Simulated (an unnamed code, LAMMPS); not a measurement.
# Glassy CaAl2SiO6 (110 atoms): cheaper and dearer calculations compared, part 4 of 4

Aim: see how far forces, energy, pressure and gap of glassy CaAl2SiO6 (110 atoms) move when the settings change, and what each change costs. A setting counts as converged where the r.m.s. difference of forces stays under 1 % of the r.m.s. force.

unnamed code; Kohn-Sham DFT, PBE, PAW (set soft_2), plane waves.

The cell: 22 Al, 11 Ca, 66 O and 11 Si. The quench rate of 10 K/ps far exceeds what a furnace or splat quench reaches. The network of bonds at the start is that of the classical potential that made the cell. The Brillouin zone is sampled at Γ only, in a cell whose shortest periodic width is 11 Å.

So far. Step 11 (Functional PBE0): Forces differ from the reference by 150 meV/Å r.m.s., 14 % of their size; the pressure by -4.7 GPa and the gap by +2.3 eV. It took 2.7 min and 17 cycles; the reference's time can't be set against it, since the two runs asked for unlike analyses. Step 12 (With hamiltonian.dispersion = "d3bj"): Forces differ from the reference by 6.3 meV/Å r.m.s., 0.60 % of their size; the pressure by -2.5 GPa.

## 14. The reference in detail

With the settings judged, the reference run is read for its physics.

Neighbours are counted within 2.33 Å (O-Al), 3.22 Å (O-Ca), 2.12 Å (O-Si).

Length of the force by element and coordination:

| element | coordination | atoms | mean length of the force (eV/Å) | spread | least | most |
| --- | --- | --- | --- | --- | --- | --- |
| Al | all | 22 | 1.50 | 0.645 | 0.286 | 2.80 |
| Al | 4 | 20 | 1.42 | 0.627 | 0.286 | 2.80 |
| Al | 5 | 2 | 2.26 | 0.0113 | 2.25 | 2.27 |
| Ca | all | 11 | 1.15 | 0.367 | 0.750 | 1.98 |
| Ca | 5 | 1 | 0.922 | 0 | 0.922 | 0.922 |
| Ca | 6 | 2 | 1.12 | 0.174 | 0.942 | 1.29 |
| Ca | 7 | 4 | 1.41 | 0.388 | 0.931 | 1.98 |
| Ca | 8 | 4 | 0.972 | 0.302 | 0.750 | 1.48 |
| O | all | 66 | 1.69 | 0.767 | 0.512 | 3.87 |
| O | 2 | 8 | 1.79 | 0.459 | 1.14 | 2.82 |
| O | 3 | 40 | 1.64 | 0.728 | 0.512 | 3.76 |
| O | 4 | 15 | 1.72 | 0.910 | 0.577 | 3.87 |
| O | 5 | 3 | 1.83 | 1.04 | 0.578 | 3.13 |
| Si | all | 11 | 2.17 | 0.873 | 0.756 | 3.43 |

Intrinsic-atomic-orbital charges by element and coordination:

```
element  coordination  atoms  mean charge (e)  spread   least    most
     Al           all     22             1.28  0.0565    1.15    1.40
     Al             4     20             1.29  0.0573    1.15    1.40
     Al             5      2             1.24  0.0013    1.23    1.24
     Ca           all     11             1.80  0.0215    1.77    1.84
     Ca             5      1             1.81       0    1.81    1.81
     Ca             6      2             1.79  0.0258    1.77    1.82
     Ca             7      4             1.80  0.0194    1.78    1.83
     Ca             8      4             1.81  0.0199    1.79    1.84
      O           all     66            -1.01  0.0966   -1.31  -0.883
      O             2      8           -0.939  0.0207  -0.980  -0.913
      O             3     40           -0.997   0.091   -1.25  -0.883
      O             4     15            -1.07   0.109   -1.31  -0.907
      O             5      3            -1.05  0.0211   -1.08   -1.04
     Si           all     11             1.68  0.0362    1.63    1.74
```

Density of states as counts of states in windows of 1 eV (from the Fermi level), total and the larger projections:

```
from (eV)  to (eV)  total   O p  Al p
      -10       -9    4.6   3.2   0.1
       -9       -8    9.3   6.5   0.3
       -8       -7   14.0  10.3   0.4
       -7       -6   30.5  23.5   1.4
       -6       -5   41.5  32.9   2.9
       -5       -4   57.0  47.6   3.9
       -4       -3   70.5  62.8   3.1
       -3       -2   78.8  73.5   1.6
       -2       -1   61.9  58.7   0.9
       -1        0   26.9  25.5   0.5
        0        1    1.0   0.9   0.0
        1        3    0.0   0.0   0.0
        3        4    2.2   0.1   0.1
        4        5   17.6   1.0   1.9
```

With fixed occupations the program's Fermi level is the highest filled level; weight inside the gap is the broadening of levels at its edges.

Between -26 and -10 eV lie 198 more states.

The levels nearest the highest filled one (over half full), pooled over k-points and spins:

```csv
level less the highest filled one (eV),occupation
-0.54,2
-0.520,2
-0.464,2
-0.355,2
-0.295,2
0,2
3.23,0
4.09,0
4.25,0
4.53,0
4.71,0
4.79,0
```

Electrostatic potential energy in the ab plane at fractional z = 0.244, with atoms of Al and Ca and O and Si within 0.2 Å of it. With pseudopotentials it is smooth inside the atoms' cores, unlike the true potential.

Ten even steps from '_' (-39 eV) to '@' (11 eV), each cell a mean:
```
@@@@@@@@%%==..::##@@@@@@@@@@%%##++##****##++--==##**++****##@@
@@@@@@@@@@%%####@@@@@@@@@@@@%%****####****--__::********++##@@
@@@@@@@@@@@@@@%%######%%%%@@@@##********%%##++**%%##******%%@@
@@@@@@@@@@@@%%##--..::++%%@@@@@@%%####%%@@@@@@@@@@@@%%%%%%##@@
@@@@@@@@@@@@%%++..____--##@@@@@@@@@@@@@@@@@@@@@@@@@@%%%%++==**
@@@@@@@@@@@@%%**--..::++%%@@@@@@@@@@@@@@@@@@@@@@@@%%##****++##
@@@@@@@@@@@@@@%%##**##%%%%@@@@@@@@@@@@@@@@%%**##%%**++**++##%%
@@@@@@@@@@@@@@@@@@%%%%@@@@@@@@@@@@@@@@@@%%--__..++**++**++**%%
@@@@@@@@@@@@@@@@@@@@@@@@@@@@@@@@@@@@@@@@@@==__..**##******##%%
==@@@@@@@@@@@@@@@@@@@@@@@@@@@@@@@@@@@@@@@@%%####%%%%%%%%##--..
::##%%%%@@@@@@@@@@@@@@@@@@@@@@@@@@@@@@@@@@@@%%%%%%%%@@@@**..__
==----**%%@@@@@@@@@@%%**##%%%%@@@@@@@@@@%%%%**++++##%%@@@@**==
..____..##@@@@@@@@@@@@##******##%%@@@@@@%%++..____--##@@@@%%**
..____::##@@@@@@@@@@@@##****++**%%%%@@@@%%++______::##@@@@%%**
------**%%@@@@@@@@@@@@##**++++****----**%%##--..::++%%@@@@++--
..##%%%%@@@@@@@@@@@@@@@@%%####%%==____--%%%%%%####%%@@@@**..__
==%%@@@@@@@@@@@@@@@@@@@@@@@@@@@@##----**@@@@@@@@@@@@@@@@##--..
##%%@@@@@@@@@@@@@@@@@@@@@@@@@@@@%%%%%%@@@@@@@@@@@@@@@@@@%%****
++##@@@@@@@@@@@@@@%%####%%%%%%%%%%%%@@@@@@@@@@@@@@@@@@%%******
++##@@@@@@@@@@@@%%++::::==##%%%%%%%%@@@@@@@@@@@@%%%%@@%%******
**%%@@@@@@@@@@@@##--____..**%%%%%%%%@@@@@@@@@@@@@@@@@@%%##****
%%@@@@@@@@@@@@@@%%++::..==##%%**--==%%@@@@@@@@@@@@@@@@@@%%##**
##@@%%%%%%%%%%%%@@%%##**##%%@@##==++%%@@@@@@@@@@@@@@@@@@##----
%%@@%%%%%%==..--##@@@@@@@@@@@@%%##****##@@@@@@@@@@%%######++==
```
Columns run along a (11.1 Å; values clipped at the 3rd and 97th percentile), rows up along b (11.1 Å). Atoms in or near the plane, at fractional coordinates: Al at (0.57, 0.94), Ca at (0.76, 0.44), O at (0.97, 0.56), O at (0.97, 0.34), O at (0.73, 0.66), O at (0.58, 0.35), Si at (0.05, 0.45).

ELF in the ab plane at fractional z = 0.244, with atoms of Al and Ca and O and Si within 0.2 Å of it. It is the smooth field of the valence electrons, not physical close to the nuclei.

Values, 13 rows by 16 columns, each cell a mean:
```
0.24 0.14 0.66 0.75 0.66 0.17 0.05 0.15 0.08 0.02 0.63 0.73 0.80 0.22 0.24 0.46
0.15 0.03 0.14 0.26 0.41 0.45 0.09 0.13 0.17 0.11 0.48 0.71 0.64 0.21 0.43 0.48
0.51 0.06 0.02 0.24 0.83 0.85 0.27 0.20 0.50 0.34 0.09 0.14 0.10 0.23 0.76 0.81
0.24 0.04 0.08 0.12 0.32 0.40 0.07 0.17 0.34 0.19 0.41 0.69 0.66 0.21 0.40 0.51
0.44 0.10 0.10 0.24 0.08 0.06 0.07 0.02 0.02 0.10 0.64 0.69 0.78 0.33 0.30 0.55
0.77 0.30 0.04 0.05 0.20 0.57 0.53 0.13 0.02 0.02 0.26 0.44 0.31 0.12 0.70 0.67
0.48 0.17 0.20 0.06 0.26 0.74 0.77 0.26 0.10 0.12 0.09 0.61 0.73 0.32 0.32 0.60
0.46 0.17 0.18 0.05 0.05 0.24 0.22 0.12 0.67 0.72 0.34 0.72 0.83 0.46 0.28 0.56
0.75 0.30 0.04 0.02 0.06 0.15 0.12 0.27 0.76 0.63 0.65 0.17 0.29 0.09 0.66 0.61
0.50 0.13 0.26 0.18 0.03 0.07 0.07 0.10 0.45 0.60 0.31 0.12 0.47 0.37 0.28 0.63
0.07 0.22 0.51 0.31 0.26 0.70 0.52 0.12 0.35 0.26 0.05 0.14 0.63 0.70 0.24 0.04
0.41 0.10 0.15 0.17 0.33 0.81 0.65 0.41 0.79 0.71 0.13 0.04 0.21 0.23 0.35 0.70
0.66 0.18 0.63 0.74 0.55 0.21 0.12 0.41 0.75 0.58 0.21 0.40 0.33 0.14 0.68 0.80
```
Columns run along a (11.1 Å), rows up along b (11.1 Å). Atoms in or near the plane, at fractional coordinates: Al at (0.57, 0.94), Ca at (0.76, 0.44), O at (0.97, 0.56), O at (0.97, 0.34), O at (0.73, 0.66), O at (0.58, 0.35), Si at (0.05, 0.45).

Mean intrinsic-atomic-orbital charges: Al +1.28, Ca +1.80, O -1.01, Si +1.68 e.

## 15. Distances and neighbours

These statistics describe the geometry on which the runs were made.

Density 2.95 g/cm³, 12.28 Å³ an atom.

g(r), total and by pair (bins of 0.2 Å):

```
r (Å)  total   O-O  O-Al  O-Ca  O-Si  Al-Al  Al-Ca
 1.50   0.66  0.00  0.00  0.00  5.45   0.00   0.00
 1.70   2.61  0.00  7.31  0.00  7.15   0.00   0.00
 1.90   0.76  0.00  3.16  0.00  0.00   0.00   0.00
 2.10   0.10  0.00  0.25  0.31  0.00   0.00   0.00
 2.30   0.43  0.00  0.00  3.56  0.00   0.00   0.00
 2.50   0.74  1.15  0.12  2.52  0.00   0.00   0.00
 2.70   1.44  3.33  0.10  1.52  0.00   0.30   0.30
 2.90   1.27  2.31  0.48  0.53  0.00   2.84   1.83
 3.10   1.17  1.31  0.68  0.54  0.31   3.24   1.82
 3.30   0.96  0.75  0.84  0.41  0.75   2.25   2.27
 3.50   0.89  0.53  1.18  0.67  1.13   0.92   1.78
 3.70   1.00  0.70  1.09  0.64  1.63   0.95   1.49
 3.90   0.86  0.60  1.27  0.88  1.13   0.45   0.42
 4.10   1.11  0.59  1.69  0.97  2.11   0.91   0.79
 4.30   1.10  0.68  1.73  1.00  1.69   0.72   0.47
 4.50   1.04  0.90  1.21  1.60  0.95   0.44   1.10
 4.70   1.00  1.23  0.63  1.51  0.77   1.01   0.60
 4.90   1.12  1.50  0.82  1.43  0.49   1.11   0.83
 5.10   0.90  1.19  0.70  0.80  0.67   1.02   0.60
 5.30   1.00  1.29  0.76  0.66  0.81   1.03   1.02
```

Bonds by pair of elements; cutoffs follow the first minimum of g(r), held within bounds set by covalent radii, and pairs that aren't listed don't count as bonded:

```csv
pair A-B,cutoff (Å),bonds,mean length (Å),spread (Å),shortest (Å),B about A,A about B
O-Al,2.33,90,1.77,0.093,1.64,1.36,4.09
O-Ca,3.22,77,2.55,0.254,2.16,1.17,7
O-Si,2.12,44,1.61,0.052,1.51,0.667,4
```

How many atoms have how many bonded neighbours:

```
element  mean  2   3   4  5  6  7  8
     Al  4.09  0   0  20  2  0  0  0
     Ca     7  0   0   0  1  2  4  4
      O  3.20  8  40  15  3  0  0  0
     Si     4  0   0  11  0  0  0  0
```

Oxygen atoms by the number of network formers (Si, P, Ge, B, Al, As, Ga) bound to them:

| network formers bound to O | O atoms | per cent |
| --- | --- | --- |
| 0 | 0 | 0 |
| 1 | 8 | 12.1 |
| 2 | 48 | 72.7 |
| 3 | 10 | 15.2 |

Network units: each former by its oxygen neighbours and how many of them bridge to another former:

| former | O neighbours | bridging O | atoms |
| --- | --- | --- | --- |
| Si | 4 | 3 | 5 |
| Si | 4 | 4 | 6 |
| Al | 4 | 3 | 3 |
| Al | 4 | 4 | 17 |
| Al | 5 | 5 | 2 |

Rings of the network by King's shortest-path rule, up to 12 atoms, one path for each pair of neighbours; H, halogens, alkali and alkaline-earth atoms are left out, and the last column divides by all other atoms, bonded or not:

| ring size (atoms) | rings | per network atom |
| --- | --- | --- |
| 6 | 5 | 0.051 |
| 8 | 17 | 0.172 |
| 10 | 22 | 0.222 |
| 12 | 21 | 0.212 |

For some of the pairs, g(r) has its first main peak near 2.7 Å (O-O), 1.8 Å (O-Al), 2.4 Å (O-Ca), 1.6 Å (O-Si) and 3.0 Å (Al-Al). With the cutoffs above, 91 % of Al atoms have 4, 36 % of Ca atoms have 7 and as many 8, 61 % of O atoms have 3 and all Si atoms have 4 bonded neighbours. 73 % of the oxygens bridge two formers (Si and Al) and 12 % are non-bridging; 15 % join three. The commonest Al unit has 4 oxygens, 4 of them shared with other formers (17 of 22 atoms). Rings of 10 atoms are the most common (34 % of those counted); sizes run from 6 to 12, where the search stops.

The surroundings of O73, which has 4 bonded neighbours where the commonest count for O is 3, nearest first, numbered as they follow in the input and with coordinates relative to it.

```csv
atom,x,y,z,distance (Å),bonds,intrinsic-atomic-orbital charge (e),Fx,Fy,Fz (eV/Å)
O73,0.00,0.00,0.00,0.00,4,-0.98,0.46,-0.35,-0.08
Al13,-0.88,-0.06,1.57,1.80,4,1.15,-0.01,0.33,-0.64
Al4,-0.21,-1.08,-1.47,1.84,4,1.36,-0.22,-0.82,0.47
Al6,1.84,0.08,0.34,1.87,4,1.21,0.22,0.38,-0.26
Ca29,-1.18,2.10,-0.28,2.43,8,1.79,-0.42,0.00,0.62
O69,2.15,1.75,0.35,2.79,3,-1.25,-0.25,1.66,-0.35
O56,-2.52,0.37,1.21,2.82,4,-1.25,-0.14,0.54,-0.44
O96,0.79,-2.44,-1.21,2.84,2,-0.91,-1.11,0.49,-0.92
O36,-0.27,0.00,-2.83,2.85,3,-0.98,-0.11,-0.56,-0.40
O97,-1.78,-1.76,-1.44,2.89,2,-0.93,2.63,1.01,-0.14
O35,2.08,-0.42,1.97,2.90,4,-1.07,-0.25,-0.23,1.26
O81,-0.93,-1.62,2.28,2.95,4,-1.06,0.34,0.51,-0.33
O89,2.79,-0.50,-1.00,3.01,3,-0.94,-0.79,0.90,0.88
O94,-0.44,1.32,2.69,3.03,5,-1.08,-0.05,-0.36,-0.45
```

The column of bonds counts only the pairs O-Al within 2.33 Å, O-Ca within 3.22 Å, O-Si within 2.12 Å; other neighbours, such as metal atoms beside each other in a compound, aren't counted, and periodic images can show an atom twice.

## 16. Summary of results

* free energy per atom: -694.5427 eV/atom
* pressure: 9.131 GPa
* r.m.s. force component: 1.046 eV/Å
* gap (highest filled to lowest empty level): 3.226 eV
* wall time of the 10 DFT runs: 11 min

In words: No finished run tests a higher cutoff or a denser k-mesh on its own, so convergence there is open. Of the numerical variants, support functions medium (0.075 %) and support functions low (0.085 %) stay within 1 % of the reference; cutoff 250 eV (11 %) lies over 1 %. Among the changes of functional, dispersion, potentials or spin set against this reference that can be judged, functional PBE0 moves the forces most, by 150 meV/Å r.m.s. (14 %). Left aside here: hamiltonian.dispersion = "d3bj" (6.3 meV/Å). At 110 atoms the fastest of the runs at a preset level, support functions low, takes roughly 4.6 times the time of plane waves (whose run also made extra analyses, so the like-for-like ratio is larger), in 13 SCF cycles against 9. Differences between support functions and plane waves include what basis error the plane-wave run still has. The gap changes by +1.51 eV with HSE06.

Between filled and empty levels lie 3.23 eV (at Γ alone); a semilocal functional tends to put such gaps too low. In a disordered cell it changes from sample to sample, and tail or defect levels can set it. With the cutoffs above, 91 % of Al atoms have 4, 36 % of Ca atoms have 7 and as many 8, 61 % of O atoms have 3 and all Si atoms have 4 bonded neighbours. 73 % of the oxygens bridge two formers (Si and Al) and 12 % are non-bridging; 15 % join three.

What to keep in mind: The force components of 1.0 eV/Å r.m.s. come partly from thermal motion and partly from the difference between the classical potential and DFT. The classical run held zero pressure, yet DFT finds 9.1 GPa in this frame, which points to a density or bond lengths far off those of this functional.

Against the measurements quoted at the start:

| quantity | measured | this cell | difference | method of the measurement |
| --- | --- | --- | --- | --- |
| nearest Si–O distance | 1.6 Å | 1.61 Å | +0.5 % | high-energy XRD, Gaussian fit to PDF |
| nearest Al–O distance | 1.75 Å | 1.75 Å | +0.0 % | high-energy XRD, Gaussian fit to PDF |
| number of O about Al | 3.95 | 4.09 | +3.6 % | high-energy XRD, Gaussian fit to PDF |
| nearest Ca–O distance | 2.34 Å | 2.38 Å | +1.7 % | high-energy XRD, Gaussian fit to PDF |
| number of O about Ca | 5.3 | 7 | +32.1 % | high-energy XRD, Gaussian fit to PDF |

The cell differs from the measured distances by up to 1.7 % and neighbour counts by up to 32.1 %. Distances of this cell are positions of the first main peak of g(r), or bond means where the peak is narrow; means over all bonds within a cutoff lie farther out for broad shells. The network comes from the model that made the cell; DFT did not move the atoms, so distances and counts test that model. Our coordination numbers hang on a cutoff, and experiments count neighbours in their own ways.

Wall times in the study that this comes from, which may hold more runs than are used here (CaAl2SiO6, 110 atoms), on shared hosts:

| program | run | level | k-mesh | cutoff | hardware | wall time |
| --- | --- | --- | --- | --- | --- | --- |
| unnamed code | SCF and DOS | PBE | 1×1×1 | 420 eV | 8 threads of Intel Xeon Platinum 8375C at 2.90GHz (Ice Lake) | 12 s |
| unnamed code | SCF and DOS | PBE, low-accuracy support functions | 1×1×1 | 420 eV | 8 threads of Intel Xeon Platinum 8375C at 2.90GHz (Ice Lake) | 54 s |
| unnamed code | SCF and DOS | PBEsol | 1×1×1 | 420 eV | 8 threads of Intel Xeon Platinum 8375C at 2.90GHz (Ice Lake) | 8.8 s |
| unnamed code | SCF and DOS (altered settings) | PBE | 1×1×1 | 250 eV | 8 threads of Intel Xeon Platinum 8375C at 2.90GHz (Ice Lake) | 5.3 s |
| unnamed code | SCF and DOS | HSE06 | 1×1×1 | 420 eV | 8 threads of Intel Xeon Platinum 8375C at 2.90GHz (Ice Lake) | 2.4 min |
| unnamed code | SCF and DOS | PBE, medium-accuracy support functions | 1×1×1 | 464 eV | 8 threads of Intel Xeon Platinum 8375C at 2.90GHz (Ice Lake) | 1.7 min |
| unnamed code | SCF and DOS | r2SCAN+rVV10 | 1×1×1 | 500 eV | 8 threads of Intel Xeon Platinum 8375C at 2.90GHz (Ice Lake) | 82 s |
| unnamed code | SCF and DOS | PBE | 1×1×1 | 1380 eV | 8 threads of Intel Xeon Platinum 8375C at 2.90GHz (Ice Lake) | 57 s |
| unnamed code | SCF and DOS | PBE0 | 1×1×1 | 420 eV | 8 threads of Intel Xeon Platinum 8375C at 2.90GHz (Ice Lake) | 2.7 min |
| unnamed code | SCF and DOS | PBE+D3(BJ) | 1×1×1 | 420 eV | 8 threads of Intel Xeon Platinum 8375C at 2.90GHz (Ice Lake) | 11 s |

[Logs are printed without paths, hosts, clocks, repeated set-up lines and the standing remarks that a program may print on its own settings, such as how far it seeks lower states.]

[Hosts, paths, dates, database ids (printed as entryN), source tags and the programs' standing remarks are cut or masked in the printed files.]
